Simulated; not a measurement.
Records of electronic-structure calculations.

**Simulated STM of CO2 on Ag(100), top site**

The cell holds 30 atoms: 27 Ag, 1 C and 2 O. Its edges and angles: a = 8.676 Å, b = 8.676 Å, c = 23.990 Å, α = 90.0°, β = 90.0°, γ = 90.0°. Vacuum lies along c.

| Quantity | Value |
| --- | --- |
| method | plane-wave DFT, PBE-D3(BJ), built-in PAW; Tersoff-Hamann images (and 1 further level or step) |
| program | unnamed code |
| settings of one run | cutoff 420 eV, 8×8×1 k-mesh, Fermi-Dirac occupations, smearing width 0.05 eV, surface CO2 on Ag(100), top site, biases (-0.3, -1, -2, 0.3, 1, 2) V, heights (3.5) Å, PAW set soft 2 |
| cost | 4 runs, 22 min in all on 4 threads of Intel Xeon Platinum 8488C (Sapphire Rapids), shared host (the runs of this entry) |
| notes | This run has no spin polarisation although its electron count is odd. The program’s warnings: slots ram shed and xc potential rough in thin density. The in-plane cell was held at the value typed in, not relaxed. Spin-orbit coupling is left out, which matters for the bands of elements this heavy. |
| work function | 4.28 eV |
| filled states, sample bias -0.3 V, setpoint the mean density at 3.5 Å | corrugation 1.3 Å, highest over C |
| filled states, sample bias -1 V, setpoint the mean density at 3.5 Å | corrugation 1.3 Å, highest over C |
| filled states, sample bias -2 V, setpoint the mean density at 3.5 Å | corrugation 1.3 Å, highest over C |
| empty states, sample bias +0.3 V, setpoint the mean density at 3.5 Å | corrugation 1.3 Å, highest over C |
| empty states, sample bias +1 V, setpoint the mean density at 3.5 Å | corrugation 1.4 Å, highest over C |
| empty states, sample bias +2 V, setpoint the mean density at 3.5 Å | corrugation 1.4 Å, highest over C |

The bright spots lie over C in the filled states and over C in the empty states, with corrugations from 1.3 to 1.4 Å. Between 3 and 5 Å the density falls as exp(−2κz) with κ from 0.90 to 1.16 Å⁻¹, so the current drops by a factor of 6.1 to 10 per ångström.

[Hosts, paths, dates, database ids (printed as entryN), source tags and the programs' standing remarks are cut or masked in the printed files.]
